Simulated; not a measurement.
# What other settings do to the phonons of CaI2 monolayer (1T), part 2 of 2

Which inputs matter for the phonons of CaI2 monolayer (1T), and which break the run?

DFT LDA, scalar-relativistic, plane waves, PAW.

So far, highest frequency on the path or at a solved wavevector (cm⁻¹): step 3 (response at finite wavevector) 235.

**4. Test: Fermi-Dirac smearing 1 eV**

The change under test: Fermi-Dirac smearing 1 eV. Smearing changes how the states near the Fermi level or the gap screen a displacement. Against the base run the input also has a 2×2×1 q mesh, no typed dielectric and Born tensors and a cap on SCF iterations.

Contents of input.yaml:

```yaml
crystal:
  lattice:
    - [4.3461199407, 0.0, 0.0]
    - [-2.1730599703, 3.7638502765, 0.0]
    - [0.0, 0.0, 30.4]
  atoms:
    - { symbol: Ca, position: [0.0, 0.0, 0.3289473684] }
    - { symbol: I, position: [0.3333333333, 0.6666666667, 0.3866146133] }
    - { symbol: I, position: [0.6666666667, 0.3333333333, 0.2712801236] }
  periodic: [true, true, false]
kpoints:
  mp_grid: { grid: [6, 6, 1] }
hamiltonian:
  xc: lda
scf:
  occupations: { method: fermi_dirac, width: 1.0 }
  max_iter: 60
output:
  eigenvalues: true
phonons:
  method: dfpt
  qmesh: [2, 2, 1]
  temperatures: { t_max: 1000, t_step: 50 }
  qpath:
    path:
      - [0.0, 0.0, 0.0]
      - [0.5, 0.0, 0.0]
      - [0.33333333, 0.33333333, 0.0]
      - [0.0, 0.0, 0.0]
    npoints: 10
```

Launch:

```sh
$ dft run input.yaml --threads 8 --pin off --max-ram 14336MiB --backend cpu --events-out ev --progress --plain --runs-dir out
```

Numbers of over 12 decimals in the logs are rounded to 6 here.

What it wrote:

```text
Warning: crystal.symmetry: narrowed to the stabiliser of the run's FFT grids — unitary ops 12 → 6. A phonons.method: dfpt run fills in the rows of the dynamical matrix that it does not solve by its symmetry operations, which is exact only for operations that map its FFT grids onto themselves: filled in by any other, the frequencies could depend on the order in which like atoms are typed, or, by more than the grids' own error, on where the crystal sits among the grids' points. Excluded: 6 operations. The run can therefore solve more perturbations, solve them on more k-points, or both, and cost more. [rest of the remark cut]
band count auto-derived: 89 (N_el = 44.0; filled up to band 22; 27 by the electrons, moments and atoms)
Engine: dft, aarch64-unknown-linux-gnu
Pseudopotentials: kind: paw
Pseudopotential: Ca, paw, valence charge 10, recommended cutoff 420 eV (normal), Ca.paw
Pseudopotential: I, paw, valence charge 17, recommended cutoff 420 eV (normal), I.paw
Functional definition: SPW92
  exchange = slater_x
  correlation = pw_c
Crystal: 3 atoms, lattice volume = 497.288 Å³
Basis set: ecut = 420 eV, 9779 PW (Γ), exchange–correlation on 60×60×432 points (8 copies of the dense FFT grid, shifted against one another)
Bands: 89, of which v1, the nominal top of the filled ones, is band 22 counted from 1 (21 counted from 0)
Symmetry: 12 space group operations
k-points: 7 of 36 (irreducible under 6 space group operations, time reversal used)
Non-local potential: Ca, projectors of the file, l = 0: 3, l = 1: 2, l = 2: 2
Non-local potential: I, projectors of the file, l = 0: 2, l = 1: 2, l = 2: 2, l = 3: 2
PAW form: soft (Blöchl's): semilocal exchange-correlation on the pseudo side does not see the compensation charge
PAW frozen core: Ca, regenerated for the run's functional, and the local potential with it (the file was generated under x = pbe(κ = 0.804, μ = 0.219515), c = pbe(β = 0.066725))
PAW frozen core: I, regenerated for the run's functional, and the local potential with it (the file was generated under x = pbe(κ = 0.804, μ = 0.219515), c = pbe(β = 0.066725))
PAW one-centre angular grid: Ca, 110 points (default); XC on 64 Gauss nodes
PAW one-centre angular grid: I, 590 points (default); XC on 64 Gauss nodes
Initial density: superposition of atomic densities (neutral atoms: chi_scale 0, normalization atom), corrected by the library's trained network
Initial wavefunctions: pseudopotential atomic-orbital guess
Functional: x = slater, c = lda
SCF iter   1: F=—  HF=-16490.303342 eV  |F-HF|=—  |Δ(HF+E_count)|=         —  Δρ=5.46e-3  dr2=4.62e-1  ethr=1.77e-3  ⟨swp⟩=16.6  Hψ=6593  notcnv=0
preconditioner: auto → LDOS  [insulator: Δε(μ)=3.523 eV  Ē_g=17.442 eV  σ=1.000 eV  W_gap=0.70  n_scr=58 (ndim 8)  ℏωp=6.7 eV  f_vac=0.758  D(μ)=1.05/eV (n_scr^D=4)  ε∞_Penn≈1.1  β→1.0]
SCF iter   2: F=—  HF=-16490.202733 eV  |F-HF|=—  |Δ(HF+E_count)|=   1.01e-1  Δρ=1.62e-3  dr2=4.09e-2  ethr=1.05e-3  ⟨swp⟩=1.0  Hψ=721  notcnv=0
SCF iter   3: F=—  HF=-16490.197472 eV  |F-HF|=—  |Δ(HF+E_count)|=   5.26e-3  Δρ=8.98e-4  dr2=1.06e-2  ethr=9.29e-5  ⟨swp⟩=3.0  Hψ=1028  notcnv=0
SCF iter   4: F=—  HF=-16490.194907 eV  |F-HF|=—  |Δ(HF+E_count)|=   2.56e-3  Δρ=2.81e-4  dr2=3.68e-4  ethr=2.40e-5  ⟨swp⟩=2.3  Hψ=897  notcnv=0
SCF iter   5: F=—  HF=-16490.194767 eV  |F-HF|=—  |Δ(HF+E_count)|=   1.40e-4  Δρ=3.94e-5  dr2=1.44e-5  ethr=8.37e-7  ⟨swp⟩=2.9  Hψ=1158  notcnv=0
SCF iter   6: F=—  HF=-16490.194771 eV  |F-HF|=—  |Δ(HF+E_count)|=   3.53e-6  Δρ=8.77e-6  dr2=9.54e-7  ethr=3.27e-8  ⟨swp⟩=2.0  Hψ=977  notcnv=0
SCF iter   7: F=—  HF=-16490.194906 eV  |F-HF|=—  |Δ(HF+E_count)|=   1.35e-4  Δρ=1.81e-6  dr2=2.42e-8  ethr=2.17e-9  ⟨swp⟩=2.6  Hψ=975  notcnv=0
SCF iter   8: F=—  HF=-16490.194906 eV  |F-HF|=—  |Δ(HF+E_count)|=   1.16e-8  Δρ=5.86e-7  dr2=8.44e-10  ethr=5.49e-11  ⟨swp⟩=3.1  Hψ=1007  notcnv=0
SCF iter   9: F=—  HF=-16490.194906 eV  |F-HF|=—  |Δ(HF+E_count)|=   2.97e-8  Δρ=8.61e-8  dr2=3.06e-11  ethr=1.92e-12  ⟨swp⟩=3.4  Hψ=1140  notcnv=0
SCF iter  10: F=-16490.194906 eV  HF=-16490.194906 eV  |F-HF|=7.64e-11  |Δ(HF+E_count)|=   3.98e-8  Δρ=1.81e-8  dr2=1.11e-12  ethr=1.00e-12  ⟨swp⟩=21.9  Hψ=4650  notcnv=0
Error: refused after 10 iterations: slab_electrons_in_vacuum = 2.38e-4 (threshold 1.00e-6); electrons that its smearing lays highest leave the slab for the vacuum on both its sides, from a quarter of the vector that does not repeat out to the cut: the least energy of a wave there at their k-point stands 7.1 eV under their level, and 2.38e-4 e/Å² of theirs stand a quarter out or further, so that the energy and levels can hang on that vector's length. Under a cutoff below the recommended one the basis itself can leave a density there or draw electrons out: first raise basis.ecutwfc. Narrow scf.occupations.width, or fill by another scf.occupations.method. [rest of the remark cut]
```

The job ended after 3.6 s (8 threads of Arm Neoverse V2, shared host; peak memory 1.3 GiB).

Residual by cycle:

cycle, log10 residual and a bar from the least value:
```
        1       -0.3 ##############################
        2       -1.4 ###########################
        3       -2.0 ##########################
        4       -3.4 ######################
        5       -4.8 ##################
        6       -6.0 ###############
        7       -7.6 ###########
        8       -9.1 #######
        9      -10.5 ####
       10      -12.0
```

The run ended with an error.

After 10 cycles the residual stands at 1.1e-12.

The program's message: “refused after 10 iterations: slab_electrons_in_vacuum = 2.38e-4 (threshold 1.00e-6); electrons that its smearing lays highest leave the slab for the vacuum on both its sides, from a quarter of the vec …”

The fault put into the input: a smearing of electronvolts.

**5. Test: symmetry off**

The change under test: symmetry off. The result should not change, only the cost. Against the base run the input also has no typed dielectric and Born tensors and no q mesh.

Contents of input.yaml:

```yaml
crystal:
  lattice:
    - [4.3461199407, 0.0, 0.0]
    - [-2.1730599703, 3.7638502765, 0.0]
    - [0.0, 0.0, 30.4]
  atoms:
    - { symbol: Ca, position: [0.0, 0.0, 0.3289473684] }
    - { symbol: I, position: [0.3333333333, 0.6666666667, 0.3866146133] }
    - { symbol: I, position: [0.6666666667, 0.3333333333, 0.2712801236] }
  symmetry: { detect: false }
  periodic: [true, true, false]
kpoints:
  mp_grid: { grid: [6, 6, 1] }
hamiltonian:
  xc: lda
scf:
  occupations: { method: fixed }
output:
  eigenvalues: true
phonons:
  method: dfpt
```

What it wrote:

```text
[...]
Crystal: 3 atoms, lattice volume = 497.288 Å³
Basis set: ecut = 420 eV, 9779 PW (Γ), exchange–correlation on 60×60×432 points (8 copies of the dense FFT grid, shifted against one another)
Bands: 27, of which v1, the nominal top of the filled ones, is band 22 counted from 1 (21 counted from 0)
Symmetry: 1 space group operations
k-points: 20 of 36 (time reversal used)
[...]
SCF iter   1: F=—  HF=-16489.149516 eV  |F-HF|=—  |Δ(HF+E_count)|=         —  Δρ=2.06e-3  dr2=1.10e-2  ethr=1.77e-3  ⟨swp⟩=11.6  Hψ=3827  notcnv=0  defer=58
[...]
SCF iter  10: F=-16489.148485 eV  HF=-16489.148485 eV  |F-HF|=7.64e-11  |Δ(HF+E_count)|=  7.13e-10  Δρ=4.07e-8  dr2=6.37e-12  ethr=1.00e-12  ⟨swp⟩=33.2  Hψ=6485  notcnv=0
SCF 1 converged in 10 iterations: F = -16489.148485 eV  dr2 = 6.37e-12
[...]
SCF converged after 10 iterations
Free energy (F): -16489.148485 eV
[...]
Internal energy: -16489.148485 eV  (E = F + TS)
E sigma→0 (E₀):  -16489.148485 eV
Fermi energy:    -6.735801 eV
[...]
--- Band table (eV; the first three rows and the last of 20) ---
  k-point 0: bands = [... 18 lower, -7.4782, -7.2937, -6.7358, -6.7358, -2.3264, -2.2470, -2.2470, -1.8818, ... 1 higher]
  k-point 1: bands = [... 18 lower, -7.5085, -7.4662, -7.1039, -6.9391, -2.5679, -1.9365, -1.9250, -1.5079, ... 1 higher]
  k-point 2: bands = [... 18 lower, -8.0430, -7.5608, -7.3102, -7.2945, -3.0161, -1.5360, -1.3868, -1.0017, ... 1 higher]
  k-point 19: bands = [... 18 lower, -7.6900, -7.6890, -7.5581, -7.4802, -3.1920, -1.2550, -1.1039, -0.9735, ... 1 higher]
[...]
k mesh reduced under 1 symmetry operation, with k and −k counted as one. Each operation leaves every solved perturbation unchanged. A smaller set is not used because the run's symmetry group and k mesh have no further operation
  ASR residual: 1.069e-4 → 0.000e0 eV/Å²; symmetrization residual: 3.988e-5 eV/Å²
  ASR residual per site (eV/Å²): 1.07e-4 2.23e-5 2.06e-5
  Γ frequencies (cm⁻¹): 0.00 0.00 0.00 71.47 71.47 92.07 166.95 166.95 234.79
  non-analytic LO–TO correction: not included (Born effective charges unavailable; polar crystals: no LO–TO splitting at Γ)
```

It took 40 s on 8 threads; peak memory 1.6 GiB; 4.9 min of CPU time.

This step gave:

```yaml
sum_rule_residual_before_enforcement: 1.07e-4 eV/Å²
```

Without the LO-TO term. Patterns of degenerate modes are one choice out of their space. Modes at Γ, with each element's share of the kinetic energy:

| mode | frequency (cm⁻¹) | symmetry | Ca % | I % |
| --- | --- | --- | --- | --- |
| 1 | 0.0 | acoustic | 14 | 86 |
| 2 | 0.0 | acoustic | 14 | 86 |
| 3 | 0.0 | acoustic | 14 | 86 |
| 4 | 71.5 | Eg | 0 | 100 |
| 5 | 71.5 | Eg | 0 | 100 |
| 6 | 92.1 | A1g | 0 | 100 |
| 7 | 166.9 | Eu | 86 | 14 |
| 8 | 166.9 | Eu | 86 | 14 |
| 9 | 234.8 | A2u | 86 | 14 |

With symmetry off the modes at Γ move by less than 0.1 cm⁻¹.

**6. Test: Fermi-Dirac smearing 0.25 eV**

The change under test: Fermi-Dirac smearing 0.25 eV. Smearing changes how the states near the Fermi level or the gap screen a displacement. Against the base run the input also has a 2×2×1 q mesh and no typed dielectric and Born tensors.

input.yaml, as its differences from that of step 5:

```diff
@@ -9,3 +9,2 @@
     - { symbol: I, position: [0.6666666667, 0.3333333333, 0.2712801236] }
-  symmetry: { detect: false }
   periodic: [true, true, false]
@@ -16,3 +15,3 @@
 scf:
-  occupations: { method: fixed }
+  occupations: { method: fermi_dirac, width: 0.25 }
 output:
@@ -21 +20,10 @@
   method: dfpt
+  qmesh: [2, 2, 1]
+  temperatures: { t_max: 1000, t_step: 50 }
+  qpath:
+    path:
+      - [0.0, 0.0, 0.0]
+      - [0.5, 0.0, 0.0]
+      - [0.33333333, 0.33333333, 0.0]
+      - [0.0, 0.0, 0.0]
+    npoints: 10
```

What it wrote:

```text
[...]
Crystal: 3 atoms, lattice volume = 497.288 Å³
Basis set: ecut = 420 eV, 9779 PW (Γ), exchange–correlation on 60×60×432 points (8 copies of the dense FFT grid, shifted against one another)
Bands: 33, of which v1, the nominal top of the filled ones, is band 22 counted from 1 (21 counted from 0)
Symmetry: 12 space group operations
k-points: 7 of 36 (irreducible under 6 space group operations, time reversal used)
[...]
SCF iter   1: F=—  HF=-16489.149541 eV  |F-HF|=—  |Δ(HF+E_count)|=         —  Δρ=2.06e-3  dr2=1.25e-2  ethr=1.77e-3  ⟨swp⟩=18.7  Hψ=2210  notcnv=0
[...]
SCF iter  10: F=-16489.148715 eV  HF=-16489.148715 eV  |F-HF|=5.82e-11  |Δ(HF+E_count)|=  7.28e-12  Δρ=5.06e-9  dr2=1.30e-13  ethr=1.00e-12  ⟨swp⟩=15.6  Hψ=1373  notcnv=0
SCF 1 converged in 10 iterations: F = -16489.148715 eV  dr2 = 1.30e-13
[...]
SCF converged after 10 iterations
Free energy (F): -16489.148715 eV
[...]
Internal energy: -16489.146535 eV  (E = F + TS)
E sigma→0 (E₀):  -16489.147625 eV
Entropy (-TS):   -0.002181 eV (-0.727 meV/atom)
Fermi energy:    -4.923705 eV
[...]
--- Band table (eV; the first three rows and the last of 7) ---
  k-point 0: bands = [... 18 lower, -7.4781, -7.2937, -6.7358, -6.7358, -2.3260, -2.2465, -2.2465, -1.8816 (-1.8816°), ... 7 higher]
  k-point 1: bands = [... 18 lower, -7.5085, -7.4662, -7.1040, -6.9391, -2.5674, -1.9360, -1.9246, -1.5076 (-1.5076°), ... 7 higher]
  k-point 2: bands = [... 18 lower, -8.0430, -7.5608, -7.3102, -7.2945, -3.0158, -1.5355, -1.3862, -1.0013, ... 7 higher]
  k-point 6: bands = [... 18 lower, -8.6311, -8.0226, -7.6452, -7.6452, -1.9163, -1.7327, -1.7327, -0.6895, ... 7 higher]
  ° read free of the cell's end (the report's vacuum.weakly_bound_levels)
[...]
ASR residual: 9.449e-6 → 0.000e0 eV/Å²; symmetrization residual: 2.361e-6 eV/Å²
[...]
ASR residual per site (eV/Å²): 3.44e-6 9.45e-6 6.27e-6
  Γ frequencies (cm⁻¹): 0.00 0.00 0.00 71.47 71.47 92.05 166.97 166.97 234.60
--- Phonons (arbitrary-q DFPT): 2 irreducible q on the 2×2×1 mesh ---
[...]
interpolated dispersion: 31 rows × 9 modes
[...]
```

The job ended after 51 s (8 threads; peak memory 1.7 GiB).

Numbers from this step:

* sum-rule residual before enforcement: 9.45e-6 eV/Å²
* lowest frequency on the path: -1.904 cm⁻¹
* highest frequency on the path or at a solved wavevector: 234.6 cm⁻¹
* highest optical mode at the zone centre (no LO-TO term): 234.6 cm⁻¹
* lowest mode on the q mesh (acoustic modes at Γ apart): 36.52 cm⁻¹

Frequencies (cm⁻¹) solved at each irreducible wavevector; negative means imaginary. Frequencies by wavevector, by row:

| q in reciprocal lattice units | star | mode 1 | mode 2 | mode 3 | mode 4 | mode 5 | mode 6 | mode 7 | mode 8 | mode 9 |
| --- | --- | --- | --- | --- | --- | --- | --- | --- | --- | --- |
| 0 0 0 | 1 | 0 | 0 | 0 | 71.5 | 71.5 | 92 | 167 | 167 | 234.6 |
| 0 -0.5 0 | 3 | 36.5 | 44.5 | 67.4 | 70.6 | 79.6 | 91.3 | 167.3 | 169.1 | 223.2 |

Without the LO-TO term. Patterns of degenerate modes are one choice out of their space. Modes at Γ, with each element's share of the kinetic energy:

| mode | frequency (cm⁻¹) | symmetry | Ca % | I % |
| --- | --- | --- | --- | --- |
| 1 | 0.0 | acoustic | 14 | 86 |
| 2 | 0.0 | acoustic | 14 | 86 |
| 3 | 0.0 | acoustic | 14 | 86 |
| 4 | 71.5 | Eg | 0 | 100 |
| 5 | 71.5 | Eg | 0 | 100 |
| 6 | 92.0 | A1g | 0 | 100 |
| 7 | 167.0 | Eu | 86 | 14 |
| 8 | 167.0 | Eu | 86 | 14 |
| 9 | 234.6 | A2u | 86 | 14 |

With Fermi-Dirac smearing 0.25 eV the modes at Γ move by up to 0.2 cm⁻¹. The gap is many times the width, so the smearing changes the occupations by next to nothing.

**7. What came out**

| Quantity | Value |
| --- | --- |
| highest optical mode at the zone centre (no LO-TO term), base | 235 cm⁻¹ |
| lowest optical zone-centre mode, base | 71.5 cm⁻¹ |
| highest optical mode at the zone centre (no LO-TO term), symmetry off | 235 cm⁻¹ |
| lowest optical zone-centre mode, symmetry off | 71.5 cm⁻¹ |
| highest optical mode at the zone centre (no LO-TO term), Fermi-Dirac smearing 0.25 eV | 235 cm⁻¹ |
| lowest optical zone-centre mode, Fermi-Dirac smearing 0.25 eV | 71.5 cm⁻¹ |

In words: With Fermi-Dirac smearing 1 eV the run ended with an error: a smearing of electronvolts. With symmetry off the modes at Γ move by less than 0.1 cm⁻¹. With Fermi-Dirac smearing 0.25 eV the modes at Γ move by up to 0.2 cm⁻¹. The gap is many times the width, so the smearing changes the occupations by next to nothing. In a sheet or slab the interpolated bending branch near Γ is rough, since the rotational sum rule isn't imposed. Dielectric tensors refer to the cell with its vacuum. Spin-orbit coupling is left out, which can matter for the heavy elements here. The starting cell was built on a prototype and not taken from a measurement. These are harmonic frequencies at zero temperature: anharmonic shifts, linewidths and thermal expansion are left out.

[Logs are printed without paths, hosts, clocks, repeated set-up lines and the standing remarks that a program may print on its own settings, such as how far it seeks lower states.]

[Hosts, paths, dates, database ids (printed as entryN), source tags and the programs' standing remarks are cut or masked in the printed files.]
